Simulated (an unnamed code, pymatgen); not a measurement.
# Powder pattern of NiAg2S2

Space group Immm (no. 71), a = 3.2398 Å, b = 6.6942 Å, c = 7.9124 Å.

| site | atom | x | y | z |
| --- | --- | --- | --- | --- |
| 4j | Ag | 0 | 1/2 | 0.8005 |
| 2a | Ni | 0 | 0 | 0 |
| 4h | S | 1/2 | 0.7703 | 0 |

The structure is made up (other elements in a known structure type) and was relaxed with DFT (PBE) in that symmetry; it need not be stable.

Q: Which lines appear with Mo Kα (mean) X-rays, λ = 0.71073 Å between 2° and 30°, and how strong are they (lines of intensity 1 or more; isotropic B of 1.03 Å² (Ag), 1.27 Å² (Ni) and 1.16 Å² (S))?

```csv
2θ (°),d (Å),I,hkl
10.307,3.9562,3.6,002
12.189,3.3471,58.4,020
13.614,2.9982,8.1,101
13.999,2.9162,46.3,110
15.988,2.5553,36.6,022
16.653,2.4539,66.2,013
17.415,2.3474,100.0,112
18.312,2.2332,59.0,121
20.011,2.0454,19.3,103
20.699,1.9781,9.8,004
22.300,1.8377,7.8,130
23.496,1.7453,2.4,123
24.081,1.7035,15.9,033
24.090,1.7029,1.6,024
24.519,1.6735,17.6,040
24.622,1.6667,42.3,132
25.345,1.6199,16.4,200
26.682,1.5400,5.3,015
28.149,1.4613,2.3,141
28.212,1.4581,9.4,220
28.945,1.4219,8.4,105
```

The strongest lines are 112 at 17.41°, 013 at 16.65° and 121 at 18.31°. These are simulated lines (pymatgen; kinematic powder X-ray diffraction, neutral independent atoms without anomalous dispersion, Lorentz-polarisation factor of an unpolarised beam without monochromator).

Intensity goes as |F|² × multiplicity × Lorentz-polarisation factor, with F = Σ f exp(−B s²) × Σ exp 2πi(hx + ky + lz) over the elements, s = sin θ/λ (f in electrons):

| hkl | s (Å⁻¹) | Ag: f·T × phase sum | Ni: f·T × phase sum | S: f·T × phase sum | abs F | m | LP | I |
| --- | --- | --- | --- | --- | --- | --- | --- | --- |
| 112 | 0.213 | 35.68 × (3.22) | 20.48 × (2.00) | 10.23 × (-0.51) | 150.7 | 8 | 84.3 | 100.0 |
| 004 | 0.253 | 32.78 × (1.19) | 18.70 × (2.00) | 9.17 × (4.00) | 113.0 | 2 | 59.1 | 9.8 |
| 033 | 0.294 | 29.93 × (3.26) | 16.92 × (2.00) | 8.26 × (-1.49) | 119.0 | 4 | 43.1 | 15.9 |

For 112, |F| is 67 % of what all atoms in phase would give; for 004 it is 55 %.

Give the powder pattern for neutrons of λ = 1 Å, 2θ from 0° to 45° (lines of intensity 2 or more; isotropic B of 0.98 Å² (Ag), 1.41 Å² (Ni) and 1.8 Å² (S)).

```
2θ (°)   d (Å)      I  hkl
11.229  5.1106   36.9  011
14.521  3.9562    8.2  002
17.182  3.3471   40.5  020
19.200  2.9982   16.1  101
22.568  2.5553    3.8  022
23.514  2.4539   64.1  013
24.597  2.3474  100.0  112
25.875  2.2332   91.1  121
26.926  2.1476    2.2  031
28.299  2.0454    2.6  103
29.283  1.9781   17.3  004
33.295  1.7453    4.3  123
34.136  1.7035   21.4  033
34.148  1.7029    4.8  024
34.767  1.6736   23.1  040
34.915  1.6667   60.5  132
35.568  1.6370    4.1  114
35.957  1.6199   22.5  200
37.786  1.5442    5.2  211
40.017  1.4613    7.9  141
40.109  1.4581   13.4  220
41.175  1.4219   12.4  105
43.413  1.3519   32.5  213
43.601  1.3464    5.3  134
44.515  1.3201    3.1  051
44.562  1.3187    6.6  006
44.922  1.3087   52.4  125
```

The strongest lines are 112 at 24.60°, 121 at 25.88° and 013 at 23.51°. Calculated with pymatgen: kinematic powder neutron diffraction, constant wavelength, bound coherent scattering lengths of natural elements, Lorentz factor 1/(sin² θ cos θ), nuclear scattering alone.

Scattering powers: Ag Z = 47, b = 5.922 fm, Ni Z = 28, b = 10.3 fm and S Z = 16, b = 2.847 fm.

Measured cost of the runs behind these results (NiAg2S2), all on 4 threads of Arm Neoverse V2, shared host:

| program | run | level | atoms | k-mesh | cutoff | wall time |
| --- | --- | --- | --- | --- | --- | --- |
| pymatgen | X-ray powder pattern | – | – | – | – | 1.3 s |
| pymatgen | neutron powder pattern | – | – | – | – | 1.1 s |
| unnamed code | cell relaxation | PBE, spin-polarised | 5 | 9×9×9 | 420 eV | 1.7 min |

[Logs are printed without paths, hosts, clocks, repeated set-up lines and the standing remarks that a program may print on its own settings, such as how far it seeks lower states.]

[A formula made up here can match a known compound.]
